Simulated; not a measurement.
# Lattice dynamics of (AlAs)1(MgS)3 [001] superlattice, started as zinc blende, part 3 of 3

Task: relax (AlAs)1(MgS)3 [001] superlattice, started as zinc blende, then find its harmonic phonons.

DFT PBEsol, scalar-relativistic, plane waves, PAW.

So far. Step 4 (Tight relaxation): The largest force component left is 0.84 meV/Å and the pressure is -0.002 GPa, within the tolerances set. The cell now holds 22.73 Å³/atom. The relaxed cell has a, b, c = 4.003, 4.013, 11.320 Å (conventional setting).

The structure was built from a prototype and need not be the compound's stable phase.

### Step 5. Linear response at the zone centre (continued)

Transverse modes. Infrared lines, with heights relative to the strongest:

| position (cm⁻¹) | label | relative intensity |
| --- | --- | --- |
| 71 | B1 | 0.1 |
| 74 | B2 | 0.1 |
| 89 | B2 | 0.9 |
| 95 | B1 | 0.1 |
| 109 | B2 | 0.8 |
| 115 | B1 | 0.1 |
| 142 | A1 | 0.0 |
| 176 | A1 | 0.1 |
| 251 | B2 | 62 |
| 261 | A1 | 0.0 |
| 295 | B2 | 10 |
| 302 | B1 | 22 |
| 308 | B1 | 34 |
| 322 | A1 | 100 |
| 329 | B1 | 31 |
| 348 | B2 | 12 |
| 350 | A1 | 39 |
| 352 | B2 | 66 |
| 376 | A1 | 2.4 |
| 391 | B1 | 58 |
| 403 | A1 | 0.9 |

Activity x (w_L - w)^4 (n + 1)/w, 532 nm, 300 K; the tensors are static ones, while 532 nm light lies above the computed direct gap, where resonance would change the heights; modes without the macroscopic field alone. Raman lines, with heights relative to the strongest:

| position (cm⁻¹) | label | relative intensity |
| --- | --- | --- |
| 71 | B1 | 6.4 |
| 74 | B2 | 3.4 |
| 89 | B2 | 3.5 |
| 95 | B1 | 0.2 |
| 109 | B2 | 0.8 |
| 115 | B1 | 1.0 |
| 142 | A1 | 2.8 |
| 176 | A1 | 20 |
| 251 | B2 | 4.6 |
| 261 | A1 | 6.7 |
| 295 | B2 | 4.2 |
| 302 | B1 | 1.6 |
| 308 | B1 | 1.8 |
| 322 | A1 | 10 |
| 329 | B1 | 0.5 |
| 348 | B2 | 1.5 |
| 350 | A1 | 8.1 |
| 352 | B2 | 4.2 |
| 376 | A1 | 4.9 |
| 391 | B1 | 1.5 |
| 403 | A1 | 100 |

Static second-order susceptibility (pm/V), twice the coefficient d of second-harmonic generation. Second order susceptibility, by row:

| field along | xx | yy | zz | yz | xz | xy |
| --- | --- | --- | --- | --- | --- | --- |
| x | 0 | 0 | 0 | 10.52 | 13.68 | 0 |
| y | 0 | 0 | 0 | 13.68 | 10.52 | 0 |
| z | 13.68 | 13.68 | -5.74 | 0 | 0 | 10.52 |

Before it was imposed, the acoustic sum rule was missed by 9.9e-5 eV/Å² and the charge sum rule by 0.033 e. The charge miss is large and points to the mesh or the basis. The lowest optical mode is real, 70.7 cm⁻¹.

The log warns of the k mesh: “the force constants stand on the 8×8×2 k-mesh, whose period is 11.05 times the interband length at k = (0.0000, 0.0000, 0.0000), direct gap 1.098 eV, under 14: take them and everything formed from them as unconverged”.

### Step 6. Isotope substitution, element Mg, natural mass 24.305 amu

An isotope changes the mass and not the force constants, so no new electronic calculation is needed; the shifts show which modes move this element.

The same force constants with the mass of Mg changed from 24.305 to 25.983 u (phonopy, no LO-TO term). Both lists are sorted by frequency; levels can cross, so a row need not hold one and the same mode. Modes under 3 cm⁻¹ are left out. Isotope shifts, by row:

| q | rank | natural mass (cm⁻¹) | changed mass (cm⁻¹) |
| --- | --- | --- | --- |
| 0 0 0 | 4 | 70.73 | 70.11 |
| 0 0 0 | 5 | 74.3 | 73.47 |
| 0 0 0 | 6 | 89.21 | 88.76 |
| 0 0 0 | 7 | 95.31 | 93.78 |
| 0 0 0 | 8 | 108.8 | 107.3 |
| 0 0 0 | 9 | 114.8 | 113.1 |
| 0 0 0 | 10 | 142.3 | 141.2 |
| 0 0 0 | 11 | 175.5 | 173.4 |
| 0 0 0 | 12 | 251 | 250.8 |
| 0 0 0 | 13 | 261.1 | 260.7 |
| 0 0 0 | 14 | 294.6 | 287.4 |
| 0 0 0 | 15 | 301.8 | 296.7 |
| 0 0 0 | 16 | 307.9 | 302.6 |
| 0 0 0 | 17 | 321.8 | 314 |
| 0 0 0 | 18 | 328.7 | 323.4 |
| 0 0 0 | 19 | 347.7 | 341.6 |
| 0 0 0 | 20 | 349.5 | 342 |
| 0 0 0 | 21 | 351.5 | 345.2 |
| 0 0 0 | 22 | 375.7 | 368.9 |
| 0 0 0 | 23 | 390.6 | 390.6 |
| 0 0 0 | 24 | 403.4 | 401.1 |

A mode of this element alone would shift by -3.28 %. The highest zone-centre frequency without the field goes from 403.4 to 401.1 cm⁻¹ (-0.6 %). The product of the frequency ratios over all optical modes at Γ is 0.761; the product rule, (m/m′)^(3k/2) (M′/M)^(3/2) with k = 3 such atoms and M the mass of the cell, gives 0.761.

### Step 7. Another isotope, element S, natural mass 32.06 amu

The same for S, from 32.06 to 33.97 u.

The same force constants with the mass of S changed from 32.060 to 33.968 u (phonopy, no LO-TO term). Both lists are sorted by frequency; levels can cross, so a row need not hold one and the same mode. Modes under 3 cm⁻¹ are left out. Isotope shifts, by row:

| q | rank | natural mass (cm⁻¹) | changed mass (cm⁻¹) |
| --- | --- | --- | --- |
| 0 0 0 | 4 | 70.73 | 70.08 |
| 0 0 0 | 5 | 74.3 | 73.76 |
| 0 0 0 | 6 | 89.21 | 88.14 |
| 0 0 0 | 7 | 95.31 | 93.94 |
| 0 0 0 | 8 | 108.8 | 107.2 |
| 0 0 0 | 9 | 114.8 | 113.5 |
| 0 0 0 | 10 | 142.3 | 141 |
| 0 0 0 | 11 | 175.5 | 172.3 |
| 0 0 0 | 12 | 251 | 246.8 |
| 0 0 0 | 13 | 261.1 | 255.4 |
| 0 0 0 | 14 | 294.6 | 294.4 |
| 0 0 0 | 15 | 301.8 | 297.7 |
| 0 0 0 | 16 | 307.9 | 303.9 |
| 0 0 0 | 17 | 321.8 | 319.4 |
| 0 0 0 | 18 | 328.7 | 324.2 |
| 0 0 0 | 19 | 347.7 | 343.2 |
| 0 0 0 | 20 | 349.5 | 347 |
| 0 0 0 | 21 | 351.5 | 348 |
| 0 0 0 | 22 | 375.7 | 372.9 |
| 0 0 0 | 23 | 390.6 | 390.5 |
| 0 0 0 | 24 | 403.4 | 400.2 |

A mode of this element alone would shift by -2.85 %. The highest zone-centre frequency without the field goes from 403.4 to 400.2 cm⁻¹ (-0.8 %). The product of the frequency ratios over all optical modes at Γ is 0.795; the product rule, (m/m′)^(3k/2) (M′/M)^(3/2) with k = 3 such atoms and M the mass of the cell, gives 0.796.

### Step 8. Summary of results

* space group after relaxation (within 0.01 Å): Pmm2
* volume per atom: 22.7 Å³
* gap on the k-mesh: 0.653 eV
* highest optical mode at the zone centre (no LO-TO term): 403 cm⁻¹
* top of the zone-centre spectrum with the field: 424 cm⁻¹
* lowest optical zone-centre mode: 70.7 cm⁻¹
* mean high-frequency dielectric constant: 5.30
* mean static dielectric constant: 8.43
* largest Born charge (third of the trace): 2.27 e
* imaginary modes at Γ (the only wavevector solved): none

In words: The structure is stable against zone-centre distortions, since no mode there is imaginary; runs at other wavevectors are not part of this account. Without the field, the optical modes at Γ span 71 to 403 cm⁻¹. The dispersion is not part of this account. The highest mode in this list at Γ, 403.4 cm⁻¹, has its largest share on Al (48 % of the kinetic energy). With the macroscopic field of the longitudinal modes the top of the zone-centre spectrum lies at 424 cm⁻¹, against 403 cm⁻¹ without it. Lattice motion raises the mean dielectric constant from 5.295 to 8.426. The strongest infrared line is at 322 cm⁻¹. Averaged over orientations, the strongest Raman line at 532 nm and 300 K is at 403 cm⁻¹, among the modes without the field; their longitudinal partners can be Raman active too. The tensors are the static, non-resonant ones, while 532 nm light (2.33 eV) lies above the computed gap. With the field response the log warns that the k mesh is coarse for the force constants too, so the frequencies may not be converged. The starting cell was built on a prototype and not taken from a measurement, so the phase need not exist. These are harmonic frequencies at zero temperature: anharmonic shifts, linewidths and thermal expansion are left out.

Run time: 3.1 min on 8 threads of Intel Xeon 6975P-C (Granite Rapids), shared host (DFPT phonons and Raman tensors, PBEsol, Mg3AlAsS3, 8 atoms, k-mesh 8×8×2, cutoff 420 eV).

[Hosts, paths, dates, database ids (printed as entryN), source tags and the programs' standing remarks are cut or masked in the printed files.]
